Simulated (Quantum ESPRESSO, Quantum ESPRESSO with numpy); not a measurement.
# Strain and the band edges of Sr2TeSe (invented, alpha-NaFeO2 type), part 2 of 2

Aim: how do the band edges of Sr2TeSe (invented, alpha-NaFeO2 type) move and split under small strains? The cell was relaxed beforehand at this level; its volume lies 2.0 % under that of the starting entry.

Quantum ESPRESSO 7.5; DFT PBE, scalar-relativistic, plane waves, GBRV ultrasoft pseudopotentials.

So far. Step 2 (Ground state): At this level the gap is 1.80 eV on the k-mesh of the self-consistent run, which can miss the band edges. Step 3 (Effective masses): The refined gap is 1.800 eV, within a few meV of the value on the ground-state mesh. Spin–orbit coupling is left out, and with these heavy atoms it can move the edges and change the masses.

## Step 9: Strained cell: along x, +1 %

Input file bands.in:

```
&CONTROL
  verbosity = 'high'
  calculation   = 'bands'
  prefix        = 'x'
  outdir        = './tmp'
  pseudo_dir    = './pseudo'
/
&SYSTEM
  nbnd = 24
  ibrav       = 0
  nat         = 4
  ntyp        = 3
  ecutwfc     = 40.0
  ecutrho     = 240.0
  occupations = 'fixed'
/
&ELECTRONS
  diago_full_acc = .true.
  diago_thr_init = 1.0d-9
  conv_thr         = 1.0d-10
  mixing_beta      = 0.7
  electron_maxstep = 100
/
ATOMIC_SPECIES
 Se     78.9710  Se.upf
 Te    127.6000  Te.upf
 Sr     87.6200  Sr.upf
CELL_PARAMETERS angstrom
     2.320096121    1.326245664    7.532743540
    -2.320096121    1.326245664    7.532743540
     0.000000000   -2.652491327    7.532743540
ATOMIC_POSITIONS crystal
 Se     0.000000000   0.000000000   0.000000000
 Te     0.500000000   0.500000000   0.500000000
 Sr     0.254757272   0.254757272   0.255410215
 Sr     0.745242728   0.745242728   0.744589784
K_POINTS crystal
 5
   0.000000000  0.500000000  0.500000000 1
   0.500000000  0.000000000  0.500000000 1
   0.500000000  0.500000000  0.000000000 1
   0.000000000  0.000000000  0.000000000 1
   0.000000000  0.000000000  0.000000000 1
```

The run is started by

```
$ OMP_NUM_THREADS=1 mpirun -n 4 pw.x -nk 4 -in bands.in > bands.out
```

Output:

```text
[banner, memory and clock lines left out]
Program PWSCF v.7.5

     Atomic positions and unit cell read from directory:
     ./tmp/x.save/

     Message from routine setup:
     using ibrav=0 with symmetry is DISCOURAGED, use correct ibrav instead

     G-vector sticks info

     bravais-lattice index     =            0
     lattice parameter (alat)  =      15.1041  a.u.
     unit-cell volume          =     938.4929 (a.u.)^3
     number of atoms/cell      =            4
     number of atomic types    =            3
     number of electrons       =        32.00
[...]
7.3212   9.4143   9.8080  10.5606  10.8123  11.0837  11.1370  11.5138

          k = 0.8613-0.5022 0.3537 (  4046 PWs)   bands (ev):

[...]
k = 0.0000 1.0044 0.3537 (  4034 PWs)   bands (ev):

[...]
k = 0.0000 0.0000 0.0000 (  4027 PWs)   bands (ev):

[...]
[... levels at further points cut ...]
          k = 0.0000 0.0000 0.0000 (  4027 PWs)   bands (ev):

[...]
-5.8650  -4.0061   2.6762   4.1377   4.1644   5.3093   5.4670   5.5036
     7.9546   8.9133   8.9654   8.9872   9.6502   9.6723   9.6880  10.7820

     XML data file, pseudopotentials, collected wavefunctions
```

The job ended after 8.9 s (4 MPI ranks of Arm Neoverse V1, shared host; peak memory 0.18 GiB).

From the highest filled level of the list; bands 1 to 16 are filled. Levels at the listed points:

```csv
k1,k2,k3,band 14 (eV),band 15 (eV),band 16 (eV),band 17 (eV),band 18 (eV),band 19 (eV)
0,0.5,0.5,-1.212,-0.8125,-0.6203,1.818,3.911,4.304
0.5,0,0.5,-1.212,-0.8125,-0.6203,1.818,3.911,4.304
0.5,0.5,0,-1.232,-0.798,-0.6704,1.815,3.897,4.291
0,0,0,-0.1943,-0.0366,0,2.451,3.41,3.462
0,0,0,-0.1943,-0.0366,0,2.451,3.41,3.462
```

## Step 10: Ground state of the strained cell: along x, -1 %

The same strain reversed: the difference of the two runs gives the linear term.

The cell differs from the one that the last finished run ended in (γ 33.7 → 33.1°; other edges change by under 0.2 %).

Input file relax.in:

```
&CONTROL
  calculation   = 'relax'
  prefix        = 'x'
  outdir        = './tmp'
  pseudo_dir    = './pseudo'
  tprnfor       = .true.
  tstress       = .true.
  forc_conv_thr = 1.5d-04
  etot_conv_thr = 1.0d-06
  nstep         = 40
/
&SYSTEM
  ibrav       = 0
  nat         = 4
  ntyp        = 3
  ecutwfc     = 40.0
  ecutrho     = 240.0
  occupations = 'fixed'
  nbnd        = 18
/
&ELECTRONS
  conv_thr         = 1.0d-10
  mixing_beta      = 0.7
  electron_maxstep = 100
/
&IONS
/
ATOMIC_SPECIES
 Se     78.9710  Se.upf
 Te    127.6000  Te.upf
 Sr     87.6200  Sr.upf
CELL_PARAMETERS angstrom
     2.274153624    1.326245664    7.532743540
    -2.274153624    1.326245664    7.532743540
     0.000000000   -2.652491327    7.532743540
ATOMIC_POSITIONS crystal
 Se     0.000000000   0.000000000   0.000000000
 Te     0.500000000   0.500000000   0.500000000
 Sr     0.255003890   0.255003890   0.255003890
 Sr     0.744996110   0.744996110   0.744996110
K_POINTS automatic
 6 6 6 0 0 0
```

The run is started by

```
$ OMP_NUM_THREADS=1 mpirun -n 4 pw.x -nk 4 -in relax.in > relax.out
```

Output:

```text
[banner, memory and clock lines left out]
Program PWSCF v.7.5

     Message from routine setup:
     using ibrav=0 with symmetry is DISCOURAGED, use correct ibrav instead

     G-vector sticks info

     bravais-lattice index     =            0
     lattice parameter (alat)  =      15.0791  a.u.
     unit-cell volume          =     919.9089 (a.u.)^3
     number of atoms/cell      =            4
     number of atomic types    =            3
     number of electrons       =        32.00
[...]
bfgs converged in   6 scf cycles and   5 bfgs steps
     (criteria: energy <  1.0E-06 Ry, force <  1.5E-04 Ry/Bohr)

     End of BFGS Geometry Optimization

     Final energy             =    -210.9486417019 Ry

     File ./tmp/x.bfgs deleted, as requested
Begin final coordinates

ATOMIC_POSITIONS (crystal)
[...]
Sr               0.2552380570        0.2552380570        0.2546052208
Sr               0.7447619430        0.7447619430        0.7453947792
End final coordinates

     XML data file, charge density, pseudopotentials, collected wavefunctions
[key lines of the parts left out:]
!    total energy              =    -210.94864170 Ry
convergence has been achieved in   6 iterations
```

It took 3.9 min on 4 MPI ranks; peak memory 0.18 GiB; 16 min of CPU time.

Hardly anything moved in the relaxation; the energy changed by under 0.2 meV an atom.

## Step 11: Strained cell: along x, -1 %

bands.in: that of step 9 with these lines changed.

```diff
@@ -28,4 +28,4 @@
 CELL_PARAMETERS angstrom
-     2.320096121    1.326245664    7.532743540
-    -2.320096121    1.326245664    7.532743540
+     2.274153624    1.326245664    7.532743540
+    -2.274153624    1.326245664    7.532743540
      0.000000000   -2.652491327    7.532743540
@@ -34,4 +34,4 @@
  Te     0.500000000   0.500000000   0.500000000
- Sr     0.254757272   0.254757272   0.255410215
- Sr     0.745242728   0.745242728   0.744589784
+ Sr     0.255238057   0.255238057   0.254605221
+ Sr     0.744761943   0.744761943   0.745394779
 K_POINTS crystal
```

The run is started by

```
$ OMP_NUM_THREADS=1 mpirun -n 4 pw.x -nk 4 -in bands.in > bands.out
```

Output:

```text
[banner, memory and clock lines left out]
Program PWSCF v.7.5

     Atomic positions and unit cell read from directory:
     ./tmp/x.save/

     Message from routine setup:
     using ibrav=0 with symmetry is DISCOURAGED, use correct ibrav instead

     G-vector sticks info

     bravais-lattice index     =            0
     lattice parameter (alat)  =      15.0791  a.u.
     unit-cell volume          =     919.9089 (a.u.)^3
     number of atoms/cell      =            4
     number of atomic types    =            3
     number of electrons       =        32.00
[...]
7.4669   9.6276  10.0610  10.7920  11.0678  11.3391  11.4168  11.7808

          k = 0.8772-0.5014 0.3531 (  3934 PWs)   bands (ev):

[...]
k = 0.0000 1.0028 0.3531 (  3942 PWs)   bands (ev):

[...]
k = 0.0000 0.0000 0.0000 (  3919 PWs)   bands (ev):

[...]
[... levels at further points cut ...]
          k = 0.0000 0.0000 0.0000 (  3919 PWs)   bands (ev):

[...]
-5.7225  -3.8433   2.7923   4.3097   4.3390   5.4709   5.6853   5.7242
     8.2188   9.1106   9.1244   9.1937   9.8532   9.8772   9.9314  11.0065

     XML data file, pseudopotentials, collected wavefunctions
```

Run time: 8.6 s. Hardware: 4 MPI ranks; peak memory 0.18 GiB.

From the highest filled level of the list; bands 1 to 16 are filled. Levels at the listed points:

```csv
k1,k2,k3,band 14 (eV),band 15 (eV),band 16 (eV),band 17 (eV),band 18 (eV),band 19 (eV)
0,0.5,0.5,-1.323,-0.8609,-0.6677,1.743,3.904,4.337
0.5,0,0.5,-1.323,-0.8609,-0.6677,1.743,3.904,4.337
0.5,0.5,0,-1.304,-0.8753,-0.6153,1.745,3.918,4.353
0,0,0,-0.2532,-0.0389,0,2.495,3.386,3.4
0,0,0,-0.2532,-0.0389,0,2.495,3.386,3.4
```

## Step 12: Ground state of the strained cell: along z, +1 %

A stretch along z gives the potentials and stresses for that axis.

The cell differs from the one that the last finished run ended in (a 7.980 → 8.057 Å, b 7.980 → 8.057 Å, c 7.986 → 8.057 Å, α 33.4 → 33.1°, β 33.4 → 33.1°).

relax.in: that of step 10 with these lines changed.

```diff
@@ -32,5 +32,5 @@
 CELL_PARAMETERS angstrom
-     2.274153624    1.326245664    7.532743540
-    -2.274153624    1.326245664    7.532743540
-     0.000000000   -2.652491327    7.532743540
+     2.297124873    1.326245664    7.608070975
+    -2.297124873    1.326245664    7.608070975
+     0.000000000   -2.652491327    7.608070975
 ATOMIC_POSITIONS crystal
```

The run is started by

```
$ OMP_NUM_THREADS=1 mpirun -n 4 pw.x -nk 4 -in relax.in > relax.out
```

Output:

```text
[banner, memory and clock lines left out]
Program PWSCF v.7.5

     Message from routine setup:
     using ibrav=0 with symmetry is DISCOURAGED, use correct ibrav instead

     G-vector sticks info

     bravais-lattice index     =            0
     lattice parameter (alat)  =      15.2259  a.u.
     unit-cell volume          =     938.4929 (a.u.)^3
     number of atoms/cell      =            4
     number of atomic types    =            3
     number of electrons       =        32.00
[...]
bfgs converged in   4 scf cycles and   3 bfgs steps
     (criteria: energy <  1.0E-06 Ry, force <  1.5E-04 Ry/Bohr)

     End of BFGS Geometry Optimization

     Final energy             =    -210.9486861712 Ry

     File ./tmp/x.bfgs deleted, as requested
Begin final coordinates

ATOMIC_POSITIONS (crystal)
[...]
Sr               0.2549762606        0.2549762606        0.2549762606
Sr               0.7450237394        0.7450237394        0.7450237394
End final coordinates

     XML data file, charge density, pseudopotentials, collected wavefunctions
[key lines of the parts left out:]
!    total energy              =    -210.94868617 Ry
convergence has been achieved in   7 iterations
```

Wall time 99 s (4 MPI ranks); peak memory 0.18 GiB; 6.6 min of CPU time.

## Step 13: Strained cell: along z, +1 %

bands.in: that of step 11 with these lines changed.

```diff
@@ -28,5 +28,5 @@
 CELL_PARAMETERS angstrom
-     2.274153624    1.326245664    7.532743540
-    -2.274153624    1.326245664    7.532743540
-     0.000000000   -2.652491327    7.532743540
+     2.297124873    1.326245664    7.608070975
+    -2.297124873    1.326245664    7.608070975
+     0.000000000   -2.652491327    7.608070975
 ATOMIC_POSITIONS crystal
@@ -34,4 +34,4 @@
  Te     0.500000000   0.500000000   0.500000000
- Sr     0.255238057   0.255238057   0.254605221
- Sr     0.744761943   0.744761943   0.745394779
+ Sr     0.254976261   0.254976261   0.254976261
+ Sr     0.745023739   0.745023739   0.745023739
 K_POINTS crystal
```

The run is started by

```
$ OMP_NUM_THREADS=1 mpirun -n 4 pw.x -nk 4 -in bands.in > bands.out
```

Output:

```text
[banner, memory and clock lines left out]
Program PWSCF v.7.5

     Atomic positions and unit cell read from directory:
     ./tmp/x.save/

     Message from routine setup:
     using ibrav=0 with symmetry is DISCOURAGED, use correct ibrav instead

     G-vector sticks info

     bravais-lattice index     =            0
     lattice parameter (alat)  =      15.2259  a.u.
     unit-cell volume          =     938.4929 (a.u.)^3
     number of atoms/cell      =            4
     number of atomic types    =            3
     number of electrons       =        32.00
[...]
7.3203   9.3973   9.8038  10.5642  10.8154  11.1040  11.1660  11.5000

          k = 0.8769-0.5063 0.3530 (  4024 PWs)   bands (ev):

[...]
k = 0.0000 1.0125 0.3530 (  4024 PWs)   bands (ev):

[...]
k = 0.0000 0.0000 0.0000 (  4037 PWs)   bands (ev):

[...]
[... levels at further points cut ...]
          k = 0.0000 0.0000 0.0000 (  4037 PWs)   bands (ev):

[...]
-5.8744  -4.0061   2.6585   4.1850   4.1850   5.2652   5.5198   5.5198
     7.9449   8.9158   8.9867   8.9867   9.6627   9.6627   9.7086  10.7624

     XML data file, pseudopotentials, collected wavefunctions
```

Wall time 8.1 s (4 MPI ranks); peak memory 0.18 GiB.

From the highest filled level of the list; bands 1 to 16 are filled. Levels at the listed points:

```csv
k1,k2,k3,band 14 (eV),band 15 (eV),band 16 (eV),band 17 (eV),band 18 (eV),band 19 (eV)
0,0.5,0.5,-1.28,-0.8514,-0.6161,1.8,3.878,4.284
0.5,0,0.5,-1.28,-0.8514,-0.6161,1.8,3.878,4.284
0.5,0.5,0,-1.28,-0.8514,-0.6161,1.8,3.878,4.284
0,0,0,-0.2545,0,0,2.425,3.396,3.467
0,0,0,-0.2545,0,0,2.425,3.396,3.467
```

## Step 14: Ground state of the strained cell: along z, -1 %

The opposite sign, so that central differences cancel the even orders.

The cell differs from the one that the last finished run ended in (a 8.057 → 7.915 Å, b 8.057 → 7.915 Å, c 8.057 → 7.915 Å, α 33.1 → 33.7°, β 33.1 → 33.7°, γ 33.1 → 33.7°).

relax.in: that of step 12 with these lines changed.

```diff
@@ -32,5 +32,5 @@
 CELL_PARAMETERS angstrom
-     2.297124873    1.326245664    7.608070975
-    -2.297124873    1.326245664    7.608070975
-     0.000000000   -2.652491327    7.608070975
+     2.297124873    1.326245664    7.457416105
+    -2.297124873    1.326245664    7.457416105
+     0.000000000   -2.652491327    7.457416105
 ATOMIC_POSITIONS crystal
```

The run is started by

```
$ OMP_NUM_THREADS=1 mpirun -n 4 pw.x -nk 4 -in relax.in > relax.out
```

Output:

```text
[banner, memory and clock lines left out]
Program PWSCF v.7.5

     Message from routine setup:
     using ibrav=0 with symmetry is DISCOURAGED, use correct ibrav instead

     G-vector sticks info

     bravais-lattice index     =            0
     lattice parameter (alat)  =      14.9574  a.u.
     unit-cell volume          =     919.9089 (a.u.)^3
     number of atoms/cell      =            4
     number of atomic types    =            3
     number of electrons       =        32.00
[...]
bfgs converged in   4 scf cycles and   3 bfgs steps
     (criteria: energy <  1.0E-06 Ry, force <  1.5E-04 Ry/Bohr)

     End of BFGS Geometry Optimization

     Final energy             =    -210.9486607706 Ry

     File ./tmp/x.bfgs deleted, as requested
Begin final coordinates

ATOMIC_POSITIONS (crystal)
[...]
Sr               0.2550314019        0.2550314019        0.2550314019
Sr               0.7449685981        0.7449685981        0.7449685981
End final coordinates

     XML data file, charge density, pseudopotentials, collected wavefunctions
[key lines of the parts left out:]
!    total energy              =    -210.94866077 Ry
convergence has been achieved in   7 iterations
```

Wall time 93 s (4 MPI ranks); peak memory 0.18 GiB.

## Step 15: Strained cell: along z, -1 %

bands.in: that of step 13 with these lines changed.

```diff
@@ -28,5 +28,5 @@
 CELL_PARAMETERS angstrom
-     2.297124873    1.326245664    7.608070975
-    -2.297124873    1.326245664    7.608070975
-     0.000000000   -2.652491327    7.608070975
+     2.297124873    1.326245664    7.457416105
+    -2.297124873    1.326245664    7.457416105
+     0.000000000   -2.652491327    7.457416105
 ATOMIC_POSITIONS crystal
@@ -34,4 +34,4 @@
  Te     0.500000000   0.500000000   0.500000000
- Sr     0.254976261   0.254976261   0.254976261
- Sr     0.745023739   0.745023739   0.745023739
+ Sr     0.255031402   0.255031402   0.255031402
+ Sr     0.744968598   0.744968598   0.744968598
 K_POINTS crystal
```

The run is started by

```
$ OMP_NUM_THREADS=1 mpirun -n 4 pw.x -nk 4 -in bands.in > bands.out
```

Output:

```text
[banner, memory and clock lines left out]
Program PWSCF v.7.5

     Atomic positions and unit cell read from directory:
     ./tmp/x.save/

     Message from routine setup:
     using ibrav=0 with symmetry is DISCOURAGED, use correct ibrav instead

     G-vector sticks info

     bravais-lattice index     =            0
     lattice parameter (alat)  =      14.9574  a.u.
     unit-cell volume          =     919.9089 (a.u.)^3
     number of atoms/cell      =            4
     number of atomic types    =            3
     number of electrons       =        32.00
[...]
7.4674   9.6456  10.0657  10.7882  11.0587  11.3208  11.3891  11.7949

          k = 0.8614-0.4973 0.3538 (  3910 PWs)   bands (ev):

[...]
k = 0.0000 0.9947 0.3538 (  3910 PWs)   bands (ev):

[...]
k = 0.0000 0.0000 0.0000 (  3917 PWs)   bands (ev):

[...]
[... levels at further points cut ...]
          k = 0.0000 0.0000 0.0000 (  3917 PWs)   bands (ev):

[...]
-5.7133  -3.8425   2.8098   4.2891   4.2891   5.5162   5.6699   5.6699
     8.2299   9.1163   9.1163   9.1707   9.8645   9.8645   9.9105  11.0318

     XML data file, pseudopotentials, collected wavefunctions
```

Run time: 8.1 s. Hardware: 4 MPI ranks; peak memory 0.18 GiB; 32 s of CPU time.

From the highest filled level of the list; bands 1 to 16 are filled. Levels at the listed points:

```csv
k1,k2,k3,band 14 (eV),band 15 (eV),band 16 (eV),band 17 (eV),band 18 (eV),band 19 (eV)
0,0.5,0.5,-1.215,-0.7831,-0.6339,1.798,3.976,4.396
0.5,0,0.5,-1.215,-0.7831,-0.6339,1.798,3.976,4.396
0.5,0.5,0,-1.215,-0.7831,-0.6339,1.798,3.976,4.396
0,0,0,-0.1538,0,0,2.56,3.446,3.446
0,0,0,-0.1538,0,0,2.56,3.446,3.446
```

## Step 16: Deformation potentials

Levels of different cells share no zero. Differences between bands need none; single edges are taken against the potential at the nuclei and a deep semicore band.

This step: DFT PBE, scalar-relativistic, plane waves, GBRV ultrasoft pseudopotentials (Quantum ESPRESSO with numpy post-processing).

Numbers from this step:

```
modulus for uniform scaling (Voigt)     : 36.4 GPa
conduction volume potential             : 5.148 eV, from the deepest semicore band
valence volume potential                : 2.68 eV, from the deepest semicore band
longitudinal constants                  : 65.4, 65.4, 60.2 GPa, along x, y and z of the run's Cartesian frame, ions relaxed
effective acoustic potentials           : 5.15, 3.93 eV, electrons and holes, as the scattering model takes them: the volume part, with a shear part where a uniaxial potential or b and d were obtained; below cubic symmetry the r.m.s. over the strain directions that were run, each counted once
bulk modulus                            : 36.4 GPa
volume deformation potential of the gap : 2.468 eV, dE_gap/dlnV
pressure coefficient of the gap         : -68 meV/GPa
```

Central differences at +-0.01; hydro per unit volume strain; mean over a degenerate set; potential at the nuclei: smooth potential under a Gaussian of 0.2 Å, mean over atoms; neither reference gives absolute potentials. Deformation, by row:

```csv
strain,band,point,kx (Å⁻¹),ky (Å⁻¹),kz (Å⁻¹),"dE/d(strain), from the electrostatic potential at the nuclei (eV)",the same from the deepest semicore band (eV),lowest branch less the mean (eV),highest branch less the mean (eV)
hydro,conduction,F,-0.684,-0.395,0.278,3.819,5.148,-,-
hydro,conduction,Γ,0,0,0,-2.375,-1.046,-,-
hydro,valence,Γ,0,0,0,1.351,2.68,0,0
xx,conduction,F,-0.684,-0.395,0.278,3.901,5.233,-,-
xx,conduction,F,0,0.79,0.278,3.641,4.973,-,-
xx,conduction,Γ,0,0,0,-2.026,-0.694,-,-
xx,valence,Γ,0,0,0,0.212,1.544,-1.887,1.887
zz,conduction,F,-0.684,-0.395,0.278,3.823,5.149,-,-
zz,conduction,Γ,0,0,0,-3.069,-1.743,-,-
zz,valence,Γ,0,0,0,3.67,4.996,0,0
```

One per cent more volume, by uniform scaling, moves the gap of 1.80 eV by +25 meV.

## Step 17: Outcome

```
modulus for uniform scaling (Voigt)     : 36.4 GPa
conduction volume potential             : 5.148 eV, from the deepest semicore band
valence volume potential                : 2.68 eV, from the deepest semicore band
longitudinal constants                  : 65.4, 65.4, 60.2 GPa, along x, y and z of the run's Cartesian frame, ions relaxed
effective acoustic potentials           : 5.15, 3.93 eV, electrons and holes, as the scattering model takes them: the volume part, with a shear part where a uniaxial potential or b and d were obtained; below cubic symmetry the r.m.s. over the strain directions that were run, each counted once
bulk modulus                            : 36.4 GPa
volume deformation potential of the gap : 2.468 eV, dE_gap/dlnV
pressure coefficient of the gap         : -68 meV/GPa
```

In words: The gap changes by 2.47 eV per unit of uniform volume strain, and by -68 meV per GPa of hydrostatic pressure. Uniform shrinking of the cell narrows the gap. Differences between bands need no reference. Shifts of a single edge depend on the reference, and neither one used here is absolute. Spin–orbit coupling is left out, which can shift and split bands of the heavier elements. The structure was built on a prototype and is not known to exist; its stability against other structures was not tested.

[Launcher and loader lines and one remark on files are left out of these logs.]

[Logs are printed without paths, hosts, clocks, repeated set-up lines and the standing remarks that a program may print on its own settings, such as how far it seeks lower states.]

[Hosts, paths, dates, database ids (printed as entryN), source tags and the programs' standing remarks are cut or masked in the printed files.]
